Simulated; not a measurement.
# SnPb2 (model cell, started as cuprite): a soft mode frozen in

Aim: this structure of SnPb2 (model cell, started as cuprite) is to be tested for unstable modes, and one is followed downhill.

Calculated with an electronic-structure code; DFT PBEsol, scalar-relativistic, plane waves, norm-conserving pseudopotentials.

The structure was built from a prototype and need not be the compound's stable phase.

### 1. The structure

Symmetry: Pn-3m, No. 224, cubic system. Conventional cell: a = 6.567 Å, b = 6.567 Å, c = 6.567 Å, α = 90.00°, β = 90.00°, γ = 90.00°. Nearest to Sn lie 4 Pb at 2.84 Å. Pb has 2 Sn at 2.84 Å nearest. Farther neighbours, and contacts between anions beyond the nearest, are not listed.

### 2. Zone-centre response

The zone centre is the only wavevector solved here; it holds the modes that light can see. No field response is asked, since the mesh shows no gap.

input.yaml reads:

```yaml
crystal:
  lattice:
    - [6.5672936291, 0.0, 0.0]
    - [0.0, 6.5672936291, 0.0]
    - [0.0, 0.0, 6.5672936291]
  atoms:
    - { symbol: Sn, position: [0.0, 0.0, 0.0] }
    - { symbol: Sn, position: [0.5, 0.5, 0.5] }
    - { symbol: Pb, position: [0.25, 0.25, 0.25] }
    - { symbol: Pb, position: [0.75, 0.75, 0.25] }
    - { symbol: Pb, position: [0.75, 0.25, 0.75] }
    - { symbol: Pb, position: [0.25, 0.75, 0.75] }
kpoints:
  mp_grid: { grid: [6, 6, 6] }
hamiltonian:
  xc: pbesol
  pseudopotentials: { kind: nc }
scf:
  occupations: { method: methfessel_paxton, width: 0.2 }
output:
  eigenvalues: true
phonons:
  method: dfpt
```

Launch:

```sh
$ dft run input.yaml --threads 8 --pin off --max-ram 14336MiB --backend cpu --events-out ev --progress --plain --runs-dir out
```

Log:

```text
Engine: dft, aarch64-unknown-linux-gnu
Pseudopotentials: kind: nc
Pseudopotential: Sn, nc, valence charge 14, recommended cutoff 979.609905 eV (normal), Sn.nc.paw (PseudoDojo's, or run here from an input of PseudoDojo's: the run reads no file of this project's for it)
Pseudopotential: Pb, nc, valence charge 14, recommended cutoff 850 eV (normal), Pb.nc.paw (PseudoDojo's, or run here from an input of PseudoDojo's: the run reads no file of this project's for it)
Functional definition: PBEsol
  exchange = pbesol_x
  correlation = pbesol_c
Crystal: 6 atoms, lattice volume = 283.243 Å³
Basis set: ecut = 979.609905 eV, 19597 PW (Γ), exchange–correlation on 144×144×144 points (8 copies of the dense FFT grid, shifted against one another)
Bands: 51, of which v1, the nominal top of the filled ones, is band 42 counted from 1 (41 counted from 0)
Symmetry: 48 space group operations
k-points: 68 of 216 (irreducible under 2 space group operations, time reversal used)
Non-local potential: Sn, projectors of the file, l = 0: 2, l = 1: 2, l = 2: 2, l = 3: 2
Non-local potential: Pb, projectors of the file, l = 0: 3, l = 1: 2, l = 2: 2, l = 3: 1
Initial density: superposition of atomic densities (chi_scale 0.1, normalization cell, long waves kept (reshape's long-wave potential 0.00 eV rms))
Initial wavefunctions: pseudopotential atomic-orbital guess
Functional: x = pbesol(κ = 0.804, μ = 0.123457), c = pbesol(β = 0.046)
SCF iter   1: F=—  HF=-11872.045181 eV  |F-HF|=—  |Δ(HF+E_count)|=         —  Δρ=2.20e-2  dr2=4.51e0  ethr=3.10e-3  ⟨swp⟩=7.3  Hψ=12629  notcnv=0
preconditioner: auto → LDOS  [metal: Δε(μ)=0.071 eV  Ē_g=13.794 eV  σ=0.200 eV  W_gap=0.30  n_scr=56 (ndim 8)  ℏωp=17.7 eV  f_vac=0.027  D(μ)=4.99/eV (n_scr^D=26)  β→1.0]
SCF iter   2: F=—  HF=-11870.658972 eV  |F-HF|=—  |Δ(HF+E_count)|=    1.39e0  S|Δr|=    0.00e0  Δρ=7.77e-3  dr2=2.12e-1  ethr=3.10e-3  ⟨swp⟩=4.0  Hψ=7682  notcnv=0  defer=74
SCF iter   3: F=—  HF=-11870.600163 eV  |F-HF|=—  |Δ(HF+E_count)|=   5.88e-2  S|Δr|=    0.00e0  Δρ=3.19e-3  dr2=2.12e-2  ethr=2.52e-4  ⟨swp⟩=2.0  Hψ=5301  notcnv=0  defer=74
SCF iter   4: F=—  HF=-11870.591239 eV  |F-HF|=—  |Δ(HF+E_count)|=   8.92e-3  S|Δr|=    0.00e0  Δρ=3.49e-4  dr2=3.11e-4  ethr=2.52e-5  ⟨swp⟩=2.1  Hψ=5593  notcnv=0  defer=74
SCF iter   5: F=—  HF=-11870.591290 eV  |F-HF|=—  |Δ(HF+E_count)|=   5.03e-5  S|Δr|=    0.00e0  Δρ=7.77e-5  dr2=2.24e-5  ethr=3.70e-7  ⟨swp⟩=2.0  Hψ=6344  notcnv=0  defer=74
SCF iter   6: F=—  HF=-11870.591306 eV  |F-HF|=—  |Δ(HF+E_count)|=   1.60e-5  S|Δr|=    0.00e0  Δρ=1.90e-5  dr2=1.02e-6  ethr=2.67e-8  ⟨swp⟩=2.2  Hψ=6272  notcnv=0  defer=74
SCF iter   7: F=—  HF=-11870.591622 eV  |F-HF|=—  |Δ(HF+E_count)|=   3.17e-4  S|Δr|=    0.00e0  Δρ=4.60e-6  dr2=2.81e-8  ethr=1.22e-9  ⟨swp⟩=2.0  Hψ=4398  notcnv=0  defer=74
SCF iter   8: F=—  HF=-11870.591622 eV  |F-HF|=—  |Δ(HF+E_count)|=   6.09e-9  S|Δr|=    0.00e0  Δρ=6.47e-7  dr2=1.01e-9  ethr=3.35e-11  ⟨swp⟩=2.0  Hψ=6280  notcnv=0  defer=74
SCF iter   9: F=—  HF=-11870.591622 eV  |F-HF|=—  |Δ(HF+E_count)|=  8.37e-11  S|Δr|=    0.00e0  Δρ=1.05e-7  dr2=1.96e-11  ethr=1.20e-12  ⟨swp⟩=3.0  Hψ=6646  notcnv=0  defer=74
SCF iter  10: F=-11870.591622 eV  HF=-11870.591622 eV  |F-HF|=1.82e-12  |Δ(HF+E_count)|=  7.28e-12  S|Δr|=    0.00e0  Δρ=9.25e-9  dr2=2.32e-13  ethr=1.00e-12  ⟨swp⟩=15.2  Hψ=18192  notcnv=0
SCF 1 converged in 10 iterations: F = -11870.591622 eV  dr2 = 2.32e-13
DFPT response loops at Γ: preconditioner auto → Kerker (q_TF=auto, 2.228 Å⁻¹) (partly filled bands, converged f_vac=0.020); β = 1.00, the filter's whole step (`scf.mixing.beta` (0.50) is not read by the response loops under this deck's `scf.mixing.preconditioner`; to damp them name `kerker` or `kerker_dos`, under which they read `scf.mixing.beta`, and type it under 1.00, their step now; both keys bind the ground state too); Broyden in place of MSR1
SCF converged after 10 iterations
Stability not checked: this state was not tested for a lower state beside it, because cold or Methfessel-Paxton smearing, or corrected tetrahedra, fill the levels in a way that the test cannot read (fill_not_monotonic; see scf.lower_state_search)
Free energy (F): -11870.591622 eV
Harris-Foulkes:  -11870.591622 eV  (|F-HF|=1.82e-12)
Internal energy: -11870.599584 eV  (E = F + TS)
E sigma→0 (E₀):  -11870.593613 eV
Entropy (-TS):   0.007962 eV (1.327 meV/atom)
Fermi energy:    5.346822 eV
--- Per-component energies (eV) ---
  E_band       = -777.757236
  E_kinetic    = 6293.315940
  E_local      = -8971.478146  (includes V_loc(G=0)·N_el)
  E_nonlocal   = -3226.672374
  E_hartree    = 3515.236424
  E_xc         = -3287.008760
  E_vxc        = -1903.395526  (∫ρ·V_xc dr)
  E_ewald      = -6193.992669
  E_smearing   = 0.007962  (= −TS)
  E_closure    = 0.000000  (closes the sum)
  Σ components = -11870.591622   (vs F -11870.591622, Δ=0.00e0)
--- Band table (eV; the first three rows and the last of 68) ---
  k-point 0: bands = [... 38 lower, 2.9768, 3.9920, 3.9920, 6.1784, 6.1784, 6.1784, 6.5537, 6.5537, ... 5 higher]
  k-point 1: bands = [... 38 lower, 3.5450, 4.0847, 4.0904, 5.8328, 5.8328, 5.9076, 6.5986, 6.7301, ... 5 higher]
  k-point 2: bands = [... 38 lower, 4.3452, 4.3531, 4.3581, 5.3498, 5.6316, 5.6316, 6.2427, 6.4122, ... 5 higher]
  k-point 67: bands = [... 38 lower, 2.2297, 5.3163, 5.3163, 5.3163, 6.9267, 6.9267, 7.2049, 7.2049, ... 5 higher]
--- Phonons (Γ-DFPT): 2 representative perturbations + reference, on 68 of 216 k-points (Σ response iterations 9) ---
  k mesh reduced under 2 symmetry operations, with k and −k counted as one. Each operation leaves every solved perturbation unchanged. A smaller set is not used because it would not reduce the number of displacements times k-points to solve
  ASR residual: 4.395e-4 → 0.000e0 eV/Å²; symmetrization residual: 1.888e-4 eV/Å²
  ASR residual per site (eV/Å²): 4.40e-4 4.40e-4 2.64e-4 2.64e-4 2.64e-4 2.64e-4
  Γ frequencies (cm⁻¹): -51.84 -51.84 -47.34 -47.34 -47.34 -46.84 -46.84 -46.84 0.00 0.00 0.00 102.93 102.93 102.93 109.01 157.55 157.55 157.55
  non-analytic LO–TO correction: not included (Born effective charges unavailable; polar crystals: no LO–TO splitting at Γ)
```

It took 4.9 min on 8 threads of Arm Neoverse N1, shared host; peak memory 9 GiB.

The column dr2 measures how far the density is from self-consistency, as an energy; F and HF (Harris–Foulkes) agree once it is small.

This step gave:

| Property | Result |
| --- | --- |
| volume per atom | 47.21 Å³ |
| gap on the k-mesh | 0 eV |
| sum-rule residual before enforcement | 4.40e-4 eV/Å² |
| point group | m-3m |
| highest optical mode at the zone centre (no LO-TO term) | 157.6 cm⁻¹ |
| lowest optical zone-centre mode | -51.84 cm⁻¹ |

Patterns of degenerate modes are one choice out of their space. The modes at Γ (shares of kinetic energy by element, %) (negative means imaginary):

```tsv
mode	frequency (cm⁻¹)	symmetry	Sn %	Pb %
1	-51.8	Eu	0	100
2	-51.8	Eu	0	100
3	-47.3	T1u	30	70
4	-47.3	T1u	30	70
5	-47.3	T1u	30	70
6	-46.8	T2u	0	100
7	-46.8	T2u	0	100
8	-46.8	T2u	0	100
9	0.0	acoustic	22	78
10	0.0	acoustic	22	78
11	0.0	acoustic	22	78
12	102.9	T2g	100	0
13	102.9	T2g	100	0
14	102.9	T2g	100	0
15	109.0	A2u	0	100
16	157.6	T1u	48	52
17	157.6	T1u	48	52
18	157.6	T1u	48	52
```

Displacements in mode 1 (-51.8 cm⁻¹), the largest set to 1:
```
Sn1  0.00  0.00  0.00
Sn2  0.00  0.00  0.00
Pb3  0.13  0.87 -1.00
Pb4 -0.13 -0.87 -1.00
Pb5 -0.13  0.87  1.00
Pb6  0.13 -0.87  1.00
```

Displacements in mode 12 (102.9 cm⁻¹), the largest set to 1:
```
Sn1  0.09  0.18  1.00
Sn2 -0.09 -0.18 -1.00
Pb3  0.00  0.00  0.00
Pb4  0.00  0.00  0.00
Pb5  0.00  0.00  0.00
Pb6  0.00  0.00  0.00
```

Before it was imposed, the acoustic sum rule was missed by 4.4e-4 eV/Å². Small misses are needed for a sound result but don't prove that mesh and cutoff are converged. The lowest optical mode is imaginary, 51.8i cm⁻¹, so the energy falls along it.

### 3. The mode frozen in, largest atomic shift 0 Å

The mode followed lies at Γ with frequency 51.8i cm⁻¹ and is 2-fold degenerate, the softest among the wavevectors solved. At small amplitude the pattern taken leaves space group no. 111 by a symmetry search on the positions. The undistorted cell that holds it gives the zero of energy on the same k mesh.

input.yaml: that of step 2 with these lines changed.

```diff
@@ -20,4 +20,4 @@
 output:
+  forces: true
+  stress: true
   eigenvalues: true
-phonons:
-  method: dfpt
```

Log:

```text
[...]
Crystal: 6 atoms, lattice volume = 283.243 Å³
Basis set: ecut = 979.609905 eV, 19597 PW (Γ), exchange–correlation on 144×144×144 points (8 copies of the dense FFT grid, shifted against one another)
Bands: 51, of which v1, the nominal top of the filled ones, is band 42 counted from 1 (41 counted from 0)
Symmetry: 48 space group operations
[...]
k-points: 20 of 216
[...]
k-point 0: bands = [... 38 lower, 2.9768, 3.9920, 3.9920, 6.1785, 6.1785, 6.1785, 6.5537, 6.5537, ... 5 higher]
  k-point 1: bands = [... 38 lower, 3.5450, 4.0848, 4.0904, 5.8328, 5.8328, 5.9076, 6.5987, 6.7301, ... 5 higher]
  k-point 2: bands = [... 38 lower, 4.3452, 4.3531, 4.3581, 5.3498, 5.6316, 5.6316, 6.2427, 6.4122, ... 5 higher]
  k-point 19: bands = [... 38 lower, 2.2298, 5.3163, 5.3163, 5.3163, 6.9267, 6.9267, 7.2049, 7.2049, ... 5 higher]
[key lines of the parts left out:]
SCF converged after 7 iterations
Free energy (F): -11870.591622 eV
Fermi energy:    5.346846 eV
P = ⅓ Tr σ = -0.0022 GPa (-0.022 kbar)
```

The job ended after 12 s (8 threads; peak memory 2.5 GiB; 97 s of CPU time).

This step gave:

```yaml
pressure: -0.002205 GPa
energy_from_the_undistorted_cell: 0 meV/atom
```

The run ends at a pressure of 0.00 GPa.

### 4. The mode frozen in, largest atomic shift 0.6 Å

The atoms are moved along the unstable eigenvector, the largest shift by 0.6 Å, with the cell fixed.

input.yaml, the sections that differ from step 3:

```yaml
crystal:
  lattice:
    - [6.5672936291, 0.0, 0.0]
    - [0.0, 6.5672936291, 0.0]
    - [0.0, 0.0, 6.5672936291]
  atoms:
    - { symbol: Sn, position: [0.0, 0.0, 0.0] }
    - { symbol: Sn, position: [0.5, 0.5, 0.5] }
    - { symbol: Pb, position: [0.1754033737, 0.2872983131, 0.2872983131] }
    - { symbol: Pb, position: [0.8245966263, 0.7127016869, 0.2872983131] }
    - { symbol: Pb, position: [0.8245966263, 0.2872983131, 0.7127016869] }
    - { symbol: Pb, position: [0.1754033737, 0.7127016869, 0.7127016869] }
# kpoints, hamiltonian, scf, output: as in step 3
```

Log:

```text
[...]
Crystal: 6 atoms, lattice volume = 283.243 Å³
Basis set: ecut = 979.609905 eV, 19597 PW (Γ), exchange–correlation on 144×144×144 points (8 copies of the dense FFT grid, shifted against one another)
Bands: 51, of which v1, the nominal top of the filled ones, is band 42 counted from 1 (41 counted from 0)
Symmetry: 8 space group operations
[...]
k-point 0: bands = [... 38 lower, 3.3652, 3.8081, 4.5923, 5.4544, 5.4544, 5.6235, 6.2747, 6.2747, ... 5 higher]
  k-point 1: bands = [... 38 lower, 3.7296, 3.9571, 4.8062, 5.0066, 5.2674, 6.0061, 6.2161, 6.3663, ... 5 higher]
  k-point 2: bands = [... 38 lower, 3.9328, 4.3272, 4.7285, 4.7908, 5.1886, 5.9567, 6.1626, 6.6894, ... 5 higher]
  k-point 39: bands = [... 38 lower, 2.6244, 4.6084, 5.2225, 5.2225, 6.6849, 6.9369, 6.9369, 7.4204, ... 5 higher]
[key lines of the parts left out:]
SCF converged after 8 iterations
Free energy (F): -11872.065299 eV
Fermi energy:    5.213664 eV
P = ⅓ Tr σ = -1.1200 GPa (-11.200 kbar)
```

Run time: 35 s. Hardware: 8 threads; peak memory 2.5 GiB.

Numbers from this step:

- pressure: -1.120 GPa
- energy from the undistorted cell: -245.0 meV/atom

The energy, extrapolated to zero smearing, is -244.96 meV/atom against the undistorted cell.

The run ends at a pressure of -1.12 GPa, with forces up to 0.99 eV/Å.

### 5. Energy along the mode, all amplitudes (two of the runs are shown above)

An imaginary frequency means negative curvature, so the energy should fall and then rise again as anharmonic terms take over.

This step gave:

```
depth at the lowest point sampled  : 245.0 meV/atom
largest atomic shift at that point : 0.6 Å
```

Table of energy from the parent by largest atomic shift:

```tsv
largest atomic shift (Å)	energy from the parent (meV/atom)
0.000	0
0.040	-1.09
0.080	-4.33
0.140	-13.4
0.220	-34.8
0.320	-78.1
0.450	-150
0.600	-245
```

Displacement at unit largest shift by atom:

```tsv
atom	x (Å)	y (Å)	z (Å)	size
Sn1	0.000	0.000	0.000	0.000
Sn2	0.000	0.000	0.000	0.000
Pb3	-0.816	0.408	0.408	0.999
Pb4	0.816	-0.408	0.408	0.999
Pb5	0.816	0.408	-0.408	0.999
Pb6	-0.816	-0.408	-0.408	0.999
```

The energy still falls at the last step, so the rise lies beyond the steps tried.

(Part 1 of 2 ends here.)

[Long decimals in the printed logs are rounded to 6 places.]

[Logs are printed without paths, hosts, clocks, repeated set-up lines and the standing remarks that a program may print on its own settings, such as how far it seeks lower states.]

[Hosts, paths, dates, database ids (printed as entryN), source tags and the programs' standing remarks are cut or masked in the printed files.]

[Where the starting crystal was built by hand or by swapping elements, it need not be the compound's stable phase.]
